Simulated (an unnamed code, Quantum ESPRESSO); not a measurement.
# Os(0001), 4 layers, one monolayer of F on fcc sites against a metal electrode, part 2 of 6

How does the Fermi level of Os(0001), 4 layers, one monolayer of F on fcc sites move as charge is added against a counter-electrode?

Quantum ESPRESSO 7.5; plane-wave DFT, PBE, GBRV ultrasoft pseudopotentials; geometry by the unnamed code with PAW datasets.

So far. Step 2 (Relaxation with the unnamed code): The relaxation lowers the energy by 292 meV an atom. Held were the atoms numbered 1 and 2; the forces quoted are those on the free ones.

### 3. Self-consistent run: charge -0.0195 e

ESM with bc3 puts vacuum below and a metal electrode at the cell's upper end, z = c/2, which holds the counter charge and sets the zero of potential. tot_charge counts missing electrons, so a negative value adds electrons. The energies and forces that the log prints for charged cells are not used here.

Level of this step: plane-wave DFT, PBE, GBRV ultrasoft pseudopotentials (Quantum ESPRESSO 7.5).

Contents of q0.in:

```
&control
  prefix = 'q0'
  outdir = './out'
  pseudo_dir = './pseudo'
  calculation = 'scf'
  tprnfor = .true.
/
&system
  ibrav = 0
  nat = 5
  ntyp = 2
  ecutwfc = 40
  ecutrho = 200
  occupations = 'smearing'
  smearing = 'mv'
  degauss = 0.02
  assume_isolated = 'esm'
  esm_bc = 'bc3'
  tot_charge = -0.0195
/
&electrons
  conv_thr = 1e-08
  mixing_beta = 0.4
  electron_maxstep = 120
  mixing_mode = 'local-TF'
/
ATOMIC_SPECIES
  Os  190.2300  os_pbe_v1.2.uspp.F.UPF
  F   18.9984  f_pbe_v1.4.uspp.F.UPF
CELL_PARAMETERS angstrom
  2.74000000001769 0.00000000000000 0.00000000000000
  1.37000000000884 2.37290960638468 0.00000000000000
  0.00000000000000 0.00000000000000 24.48969000000000
ATOMIC_POSITIONS crystal
  Os  0.666666666667 0.666666666667 -0.068350674544
  Os  -0.000000000000 -0.000000000000 0.019981599156
  Os  0.666666666667 0.666666666667 0.109861094108
  Os  -0.000000000000 -0.000000000000 0.194647382651
  F   0.333333333333 0.333333333333 0.262718181850
K_POINTS automatic
  12 12 1 0 0 0
```

The run is started by

```console
OMP_NUM_THREADS=1 mpirun -n 4 pw.x -nk 4 -in q0.in > q0.out
```

Output:

```text
Program PWSCF v.7.5 starts
[citation notice left out]

     Parallel version (MPI & OpenMP), running on       4 processor cores
     Number of MPI processes:                 4
     Threads/MPI process:                     1

     MPI processes distributed on     1 nodes
[...]
Current dimensions of program PWSCF are:
     Max number of different atomic species (ntypx) = 10
     Max number of k-points (npk) =  40000
     Max angular momentum in pseudopotentials (lmaxx) =  4
     Message from routine setup:
     using ibrav=0 with symmetry is DISCOURAGED, use correct ibrav instead

     K-points division:     npool     =       4
     Subspace diagonalization in iterative solution of the eigenvalue problem:
     a serial algorithm will be used

     G-vector sticks info
     --------------------
     sticks:   dense  smooth     PW     G-vecs:    dense   smooth      PW
     Sum         367     301     91                51371    36919    6785

     Using Slab Decomposition

     bravais-lattice index     =            0
     lattice parameter (alat)  =       5.1778  a.u.
     unit-cell volume          =    1074.5129 (a.u.)^3
     number of atoms/cell      =            5
     number of atomic types    =            2
     number of electrons       =        71.02
     number of Kohn-Sham states=           43
     kinetic-energy cutoff     =      40.0000  Ry
     charge density cutoff     =     200.0000  Ry
     scf convergence threshold =      1.0E-08
     mixing beta               =       0.4000
     number of iterations used =            8  local-TF  mixing
     Exchange-correlation=  SLA  PW   PBX  PBC
                           (   1   4   3   4   0   0   0)

     Effective Screening Medium Method
     =================================
     Boundary Conditions: Vacuum-Slab-Metal
     total charge in unit cell        =  -0.0195
     grid points for fit at edges     =        4

     celldm(1)=   5.177850  celldm(2)=   0.000000  celldm(3)=   0.000000
     celldm(4)=   0.000000  celldm(5)=   0.000000  celldm(6)=   0.000000

     crystal axes: (cart. coord. in units of alat)
               a(1) = (   1.000000   0.000000   0.000000 )
               a(2) = (   0.500000   0.866025   0.000000 )
               a(3) = (   0.000000   0.000000   8.937843 )

     reciprocal axes: (cart. coord. in units 2 pi/alat)
               b(1) = (  1.000000 -0.577350  0.000000 )
               b(2) = (  0.000000  1.154701  0.000000 )
               b(3) = (  0.000000  0.000000  0.111884 )

     PseudoPot. # 1 for Os read from file:
     ./pseudo/os_pbe_v1.2.uspp.F.UPF
     Pseudo is Ultrasoft + core correction, Zval = 16.0
     Generated by new atomic code, or converted to UPF format
     Using radial grid of  983 points,  8 beta functions with:
                l(1) =   0
                l(2) =   0
                l(3) =   1
                l(4) =   1
                l(5) =   2
                l(6) =   2
                l(7) =   3
                l(8) =   3
     Q(r) pseudized with  8 coefficients,  rinner =    1.150   1.150   1.150
                                                       1.150   1.150   1.150
                                                       1.150

     PseudoPot. # 2 for F  read from file:
     ./pseudo/f_pbe_v1.4.uspp.F.UPF
     Pseudo is Ultrasoft, Zval =  7.0
     Generated by new atomic code, or converted to UPF format
     Using radial grid of  799 points,  4 beta functions with:
                l(1) =   0
                l(2) =   0
                l(3) =   1
                l(4) =   1
     Q(r) pseudized with  8 coefficients,  rinner =    0.950   0.950   0.950

     atomic species   valence    mass     pseudopotential
     Os               16.00   190.23000     Os( 1.00)
     F                 7.00    18.99840     F ( 1.00)

      6 Sym. Ops. (no inversion) found

   Cartesian axes

     site n.     atom                  positions (alat units)
         1        Os     tau(   1) = (   1.0000000   0.5773503  -0.6109076  )
         2        Os     tau(   2) = (   0.0000000   0.0000000   0.1785924  )
         3        Os     tau(   3) = (   1.0000000   0.5773503   0.9819212  )
         4        Os     tau(   4) = (   0.0000000   0.0000000   1.7397278  )
         5        F      tau(   5) = (   0.5000000   0.2886751   2.3481339  )

     number of k points=    19  Marzari-Vanderbilt smearing, width (Ry)=  0.0200
                       cart. coord. in units 2pi/alat
        k(    1) = (   0.0000000   0.0000000   0.0000000), wk =   0.0138889
        k(    2) = (   0.0000000   0.0962250   0.0000000), wk =   0.0833333
        k(    3) = (   0.0000000   0.1924501   0.0000000), wk =   0.0833333
        k(    4) = (   0.0000000   0.2886751   0.0000000), wk =   0.0833333
        k(    5) = (   0.0000000   0.3849002   0.0000000), wk =   0.0833333
        k(    6) = (   0.0000000   0.4811252   0.0000000), wk =   0.0833333
        k(    7) = (   0.0000000  -0.5773503   0.0000000), wk =   0.0416667
        k(    8) = (   0.0833333   0.1443376   0.0000000), wk =   0.0833333
        k(    9) = (   0.0833333   0.2405626   0.0000000), wk =   0.1666667
        k(   10) = (   0.0833333   0.3367877   0.0000000), wk =   0.1666667
[...]
k(   19) = (   0.3333333  -0.5773503   0.0000000), wk =   0.0277778

     Dense  grid:    51371 G-vectors     FFT dimensions: (  24,  24, 216)

     Smooth grid:    36919 G-vectors     FFT dimensions: (  24,  24, 192)

     Initial potential from superposition of free atoms

     starting charge      68.9999, renormalised to      71.0195

     negative rho (up, down):  5.064E-01 0.000E+00
     Starting wfcs are   56 randomized atomic wfcs

     Self-consistent Calculation

     iteration #  1     ecut=    40.00 Ry     beta= 0.40
     Davidson diagonalization with overlap
     c_bands:  2 eigenvalues not converged
     c_bands:  2 eigenvalues not converged
     c_bands:  1 eigenvalues not converged
     ethr =  1.00E-02,  avg # of iterations =  8.6

     negative rho (up, down):  5.182E-01 0.000E+00

     total energy              =    -840.59908766 Ry
     estimated scf accuracy    <     442.91344603 Ry

     iteration #  2     ecut=    40.00 Ry     beta= 0.40
[...]
negative rho (up, down):  5.232E-01 0.000E+00

[...]
total energy              =    -842.79839024 Ry
     estimated scf accuracy    <       0.17502781 Ry

     iteration # 10     ecut=    40.00 Ry     beta= 0.40
[...]
negative rho (up, down):  4.996E-01 0.000E+00

[...]
total energy              =    -842.80163106 Ry
     estimated scf accuracy    <       0.20469547 Ry

     iteration # 11     ecut=    40.00 Ry     beta= 0.40
[...]
negative rho (up, down):  5.013E-01 0.000E+00

[...]
total energy              =    -842.80542263 Ry
     estimated scf accuracy    <       0.30608233 Ry

     iteration # 12     ecut=    40.00 Ry     beta= 0.40
[...]
negative rho (up, down):  4.976E-01 0.000E+00

[...]
total energy              =    -842.79010011 Ry
     estimated scf accuracy    <       0.07118581 Ry

     iteration # 13     ecut=    40.00 Ry     beta= 0.40
[...]
negative rho (up, down):  4.989E-01 0.000E+00

[...]
total energy              =    -842.79131148 Ry
     estimated scf accuracy    <       0.08656381 Ry

     iteration # 14     ecut=    40.00 Ry     beta= 0.40
[...]
negative rho (up, down):  4.993E-01 0.000E+00

[...]
total energy              =    -842.77216167 Ry
     estimated scf accuracy    <       0.01350472 Ry

[...]
iteration # 32     ecut=    40.00 Ry     beta= 0.40
[...]
negative rho (up, down):  4.987E-01 0.000E+00

[...]
total energy              =    -842.76603205 Ry
     estimated scf accuracy    <       0.00000133 Ry

     iteration # 33     ecut=    40.00 Ry     beta= 0.40
[...]
negative rho (up, down):  4.986E-01 0.000E+00

[...]
total energy              =    -842.76592355 Ry
     estimated scf accuracy    <       0.00000233 Ry

     iteration # 34     ecut=    40.00 Ry     beta= 0.40
[...]
negative rho (up, down):  4.986E-01 0.000E+00

[...]
total energy              =    -842.76591747 Ry
     estimated scf accuracy    <       0.00000012 Ry

     iteration # 35     ecut=    40.00 Ry     beta= 0.40
[...]
c_bands:  1 eigenvalues not converged
[...]
negative rho (up, down):  4.986E-01 0.000E+00

[...]
total energy              =    -842.76600835 Ry
     estimated scf accuracy    <       0.00000014 Ry

     iteration # 36     ecut=    40.00 Ry     beta= 0.40
[...]
negative rho (up, down):  4.986E-01 0.000E+00

[...]
total energy              =    -842.76603396 Ry
     estimated scf accuracy    <       0.00000004 Ry

     iteration # 37     ecut=    40.00 Ry     beta= 0.40
[...]
negative rho (up, down):  4.986E-01 0.000E+00

[...]
total energy              =    -842.76602161 Ry
     estimated scf accuracy    <       0.00000010 Ry

     iteration # 38     ecut=    40.00 Ry     beta= 0.40
[...]
negative rho (up, down):  4.986E-01 0.000E+00

[...]
total energy              =    -842.76602675 Ry
     estimated scf accuracy    <       0.00000002 Ry

     iteration # 39     ecut=    40.00 Ry     beta= 0.40
[...]
negative rho (up, down):  4.986E-01 0.000E+00

[...]
End of self-consistent calculation

          k = 0.0000 0.0000 0.0000 (  4569 PWs)   bands (ev):

   -91.4959 -91.4269 -91.3887 -90.9434 -51.3447 -50.9601 -50.5172 -50.4950
   -50.4950 -50.4001 -50.4001 -50.3479 -50.3479 -50.1984 -49.8839 -49.8839
   -28.2061 -15.0139 -13.5961 -12.6600 -12.0664  -9.2016  -8.7588  -8.7588
    -7.9455  -7.9455  -7.7160  -7.7130  -7.6405  -7.6405  -6.9333  -6.8903
    -6.8903  -6.7538  -6.7538  -5.5578  -5.5578  -4.7130  -4.3510  -4.3510
    -3.2127  -3.2126  -2.9402

          k = 0.0000 0.0962 0.0000 (  4567 PWs)   bands (ev):

   -91.4909 -91.4234 -91.3860 -90.9398 -51.3273 -50.9580 -50.5708 -50.5208
   -50.5107 -50.4164 -50.4122 -50.3996 -50.3561 -50.1969 -49.9305 -49.8952
   -28.1725 -14.7454 -13.3438 -12.4063 -11.7988  -9.4319  -8.8293  -8.7167
    -8.2228  -8.1011  -7.8852  -7.7378  -7.6286  -7.4624  -7.1753  -6.8919
    -6.7912  -6.6608  -6.5888  -5.7419  -5.5924  -5.1963  -4.4047  -4.3209
    -3.2128  -3.0895  -2.8520

          k = 0.0000 0.1925 0.0000 (  4569 PWs)   bands (ev):

   -91.4769 -91.4141 -91.3784 -90.9300 -51.2803 -50.9648 -50.6936 -50.6287
   -50.5525 -50.5279 -50.4453 -50.4368 -50.3793 -50.2030 -50.0524 -49.9258
   -28.0803 -14.0078 -12.6909 -11.7612 -11.1295  -9.8983  -9.2230  -8.8665
    -8.6842  -8.6138  -8.3397  -7.8149  -7.5479  -7.2153  -7.0473  -6.8827
    -6.6699  -6.5306  -6.2026  -6.0687  -5.4463  -5.4137  -4.4664  -4.1878
    -3.2191  -2.7070  -2.6658

          k = 0.0000 0.2887 0.0000 (  4581 PWs)   bands (ev):

   -91.4571 -91.4019 -91.3681 -90.9167 -51.2236 -51.0252 -50.8363 -50.7839
   -50.6503 -50.6077 -50.4901 -50.4679 -50.4122 -50.2492 -50.1759 -49.9674
   -27.9532 -13.0442 -12.0265 -11.2325 -10.7023 -10.3534  -9.6353  -9.4183
    -8.9137  -8.7681  -8.6714  -7.9360  -7.7699  -7.1374  -6.9407  -6.8442
    -6.5123  -5.8534  -5.7885  -5.2532  -5.1826  -4.6452  -4.2451  -3.8824
    -3.2078  -2.4898  -2.1506

          k = 0.0000 0.3849 0.0000 (  4615 PWs)   bands (ev):

   -91.4361 -91.3908 -91.3578 -90.9033 -51.2111 -51.1480 -50.9656 -50.9040
   -50.7007 -50.6612 -50.5347 -50.5204 -50.4461 -50.3664 -50.2064 -50.0087
   -27.8243 -12.3413 -11.8756 -11.3607 -10.9496 -10.7102  -9.8696  -9.5669
    -9.2493  -8.9223  -8.6583  -7.5361  -7.3575  -7.2428  -7.0894  -6.2501
    -6.0896  -4.8216  -4.8106  -4.2966  -4.1817  -3.6771  -3.4265  -3.4069
    -3.0428  -2.3492  -1.6071

          k = 0.0000 0.4811 0.0000 (  4621 PWs)   bands (ev):

   -91.4194 -91.3842 -91.3501 -90.8934 -51.2805 -51.2420 -51.0818 -50.9006
   -50.7222 -50.6996 -50.5767 -50.5671 -50.4714 -50.4382 -50.2184 -50.0387
   -27.7285 -12.1891 -12.0458 -11.6656 -11.1964 -10.9739 -10.0854  -9.7478
    -9.1712  -9.0546  -8.8223  -7.5392  -7.4068  -6.6758  -6.4012  -6.2306
    -4.7221  -4.2745  -3.4763  -3.1394  -3.0371  -2.8680  -2.5911  -2.4948
    -2.4725  -2.0973  -0.9881

[...]
the Fermi energy is    -4.5834 ev

!    total energy              =    -842.76604350 Ry
     estimated scf accuracy    <          9.6E-09 Ry
     smearing contrib. (-TS)   =      -0.00101346 Ry
     internal energy E=F+TS    =    -842.76503003 Ry

     The total energy is F=E-TS. E is the sum of the following terms:
     one-electron contribution =  -88981.35628851 Ry
     hartree contribution      =   44466.82750712 Ry
     xc contribution           =    -159.00450819 Ry
     ewald contribution        =   43830.76825955 Ry

     convergence has been achieved in  39 iterations

     negative rho (up, down):  4.986E-01 0.000E+00

     Forces acting on atoms (cartesian axes, Ry/au):

     atom    1 type  1   force =    -0.00000000   -0.00000000    0.01938888
     atom    2 type  1   force =     0.00000000    0.00000000   -0.01817110
     atom    3 type  1   force =     0.00000000    0.00000000    0.00102251
     atom    4 type  1   force =     0.00000000    0.00000000   -0.00855892
     atom    5 type  2   force =     0.00000000    0.00000000    0.00677904

     Total force =     0.028747     Total SCF correction =     0.001076

[...]
=------------------------------------------------------------------------------=
   JOB DONE.
=------------------------------------------------------------------------------=
[...]
```

Numbers from this step:

```
Fermi energy                                                   : -4.583 eV
vacuum line at the lower end of the cell, over the Fermi level : 5.352 eV
slope of the potential above                                   : -0.5423 eV/Å
vacuum line at the upper end of the cell, over the Fermi level : 4.583 eV
```

The potential energy, planar mean oscillates, so the rows of the table below give means over windows of 1.13 Å about each position, cut where the curve ends. Its maxima inside the range that stand out by 2 % of the span (Å: eV): -1.7: -10.6, -0.6: -2.80, 0.5: -11.2, 1.6: -2.69, 2.7: -11.3, 3.7: -3.89, 4.8: -11.1, 5.9: -1.80, 7.7: 6.88. Its minima: -2.0: -13.6, -1.2: -14.0, 0.1: -14.4, 0.9: -14.5, 2.3: -14.5, 3.1: -14.5, 4.3: -14.3, 5.2: -14.8, 6.3: -6.18.

Electrostatic potential energy of an electron; zero at the Fermi level. The potential energy, planar mean by z; means over each step:

| z (Å) | potential energy, planar mean (eV) |
| --- | --- |
| -11.68 | 5.35 |
| -10.55 | 5.35 |
| -9.42 | 5.35 |
| -8.29 | 5.35 |
| -7.16 | 5.35 |
| -6.03 | 5.35 |
| -4.90 | 5.33 |
| -3.77 | 4.86 |
| -2.64 | -3.17 |
| -1.51 | -12.0 |
| -0.38 | -7.62 |
| 0.75 | -11.9 |
| 1.88 | -7.91 |
| 3.01 | -11.6 |
| 4.14 | -9.55 |
| 5.27 | -10.1 |
| 6.40 | -2.80 |
| 7.53 | 6.41 |
| 8.66 | 6.52 |
| 9.79 | 5.91 |
| 10.92 | 5.30 |
| 12.05 | 4.82 |

The run needed 39 iterations to bring the estimated error under 1e-08 Ry.

Inside the slab this potential holds the local part of the pseudopotentials, which can be repulsive at the nuclei; only its value in the vacuum has a meaning of its own.

Gauss's law asks for a slope of 180.95 q/A = -0.543 eV/Å in the gap; the run gives -0.542.

### 4. SCF with pw.x: charge -0.0098 e

The charge is stepped; where the run before has converged, its density is the start.

q1.in, as its differences from the input of step 3:

```diff
@@ -1,3 +1,3 @@
 &control
-  prefix = 'q0'
+  prefix = 'q1'
   outdir = './out'
@@ -18,3 +18,3 @@
   esm_bc = 'bc3'
-  tot_charge = -0.0195
+  tot_charge = -0.0098
 /
@@ -25,2 +25,3 @@
   mixing_mode = 'local-TF'
+  startingpot = 'file'
 /
```

The run is started by

```console
cp -r out/q0.save out/q1.save
OMP_NUM_THREADS=1 mpirun -n 4 pw.x -nk 4 -in q1.in > q1.out
```

Output:

```text
[banner, memory and clock lines left out]
Program PWSCF v.7.5 starts
[...]
Message from routine setup:
[...]
number of electrons       =        71.01
     number of Kohn-Sham states=           43
     kinetic-energy cutoff     =      40.0000  Ry
     charge density cutoff     =     200.0000  Ry
[...]
number of k points=    19  Marzari-Vanderbilt smearing, width (Ry)=  0.0200
[...]
Dense  grid:    51371 G-vectors     FFT dimensions: (  24,  24, 216)
[...]
The initial density is read from file :
[...]
negative rho (up, down):  4.985E-01 0.000E+00
     Starting wfcs are   56 randomized atomic wfcs
[...]
negative rho (up, down):  4.986E-01 0.000E+00
[...]
estimated scf accuracy    <       1.74022931 Ry
[...]
negative rho (up, down):  4.988E-01 0.000E+00
[...]
estimated scf accuracy    <       0.01607995 Ry
[...]
negative rho (up, down):  4.990E-01 0.000E+00
[...]
estimated scf accuracy    <       0.00622763 Ry
[...]
negative rho (up, down):  4.988E-01 0.000E+00
[...]
estimated scf accuracy    <       0.00203213 Ry
[...]
negative rho (up, down):  4.986E-01 0.000E+00
[...]
estimated scf accuracy    <       0.00178354 Ry
[...]
negative rho (up, down):  4.981E-01 0.000E+00
[...]
estimated scf accuracy    <       0.00235330 Ry
[...]
negative rho (up, down):  4.982E-01 0.000E+00
[...]
estimated scf accuracy    <       0.00016124 Ry
[...]
negative rho (up, down):  4.983E-01 0.000E+00
[...]
estimated scf accuracy    <       0.00012922 Ry
[...]
negative rho (up, down):  4.985E-01 0.000E+00
[...]
estimated scf accuracy    <       0.00005360 Ry
[...]
negative rho (up, down):  4.985E-01 0.000E+00
[...]
estimated scf accuracy    <       0.00060278 Ry
[...]
negative rho (up, down):  4.985E-01 0.000E+00
[...]
estimated scf accuracy    <       0.00027426 Ry
[...]
negative rho (up, down):  4.985E-01 0.000E+00
[...]
estimated scf accuracy    <       0.00018128 Ry
[...]
negative rho (up, down):  4.985E-01 0.000E+00
[...]
estimated scf accuracy    <       0.00006167 Ry
[...]
negative rho (up, down):  4.985E-01 0.000E+00
[...]
estimated scf accuracy    <       0.00000147 Ry
[...]
negative rho (up, down):  4.986E-01 0.000E+00
[...]
estimated scf accuracy    <       0.00000287 Ry
[...]
negative rho (up, down):  4.985E-01 0.000E+00
[...]
estimated scf accuracy    <       0.00000666 Ry
[...]
negative rho (up, down):  4.986E-01 0.000E+00
[...]
estimated scf accuracy    <       0.00000084 Ry
[...]
negative rho (up, down):  4.986E-01 0.000E+00
[...]
estimated scf accuracy    <       0.00000079 Ry
[...]
negative rho (up, down):  4.986E-01 0.000E+00
[...]
estimated scf accuracy    <       0.00000021 Ry
[...]
negative rho (up, down):  4.986E-01 0.000E+00
[...]
estimated scf accuracy    <       0.00000008 Ry
[...]
negative rho (up, down):  4.986E-01 0.000E+00
[...]
estimated scf accuracy    <       0.00000017 Ry
[...]
negative rho (up, down):  4.986E-01 0.000E+00
[...]
estimated scf accuracy    <       0.00000006 Ry
[...]
negative rho (up, down):  4.986E-01 0.000E+00
[...]
estimated scf accuracy    <       0.00000001 Ry
[...]
negative rho (up, down):  4.986E-01 0.000E+00
[...]
the Fermi energy is    -6.0574 ev
!    total energy              =    -842.76225048 Ry
     estimated scf accuracy    <          3.6E-09 Ry
     smearing contrib. (-TS)   =      -0.00107687 Ry
     internal energy E=F+TS    =    -842.76117361 Ry
[...]
one-electron contribution =  -88973.70834244 Ry
     hartree contribution      =   44459.17418198 Ry
     xc contribution           =    -158.99527269 Ry
     ewald contribution        =   43830.76825955 Ry
     convergence has been achieved in  24 iterations
     negative rho (up, down):  4.986E-01 0.000E+00
[...]
Total force =     0.027762     Total SCF correction =     0.000492
[...]
```

This step gave:

| Property | Result |
| --- | --- |
| Fermi energy | -6.057 eV |
| vacuum line at the lower end of the cell, over the Fermi level | 5.360 eV |
| slope of the potential above | -0.2726 eV/Å |
| vacuum line at the upper end of the cell, over the Fermi level | 6.057 eV |

The electrode's potential over the Fermi level goes from 4.583 to 6.057 eV, the far face's from 5.352 to 5.360 eV.

(Part 2 of 6 ends here.)

[Logs are printed without paths, hosts, clocks, repeated set-up lines and the standing remarks that a program may print on its own settings, such as how far it seeks lower states.]

[Hosts, paths, dates, database ids (printed as entryN), source tags and the programs' standing remarks are cut or masked in the printed files.]

[Maps of the electrostatic potential energy from the unnamed code leave out the sawtooth potential of an applied field or a dipole correction, so their vacuum need not be flat; planar profiles and work functions include it.]
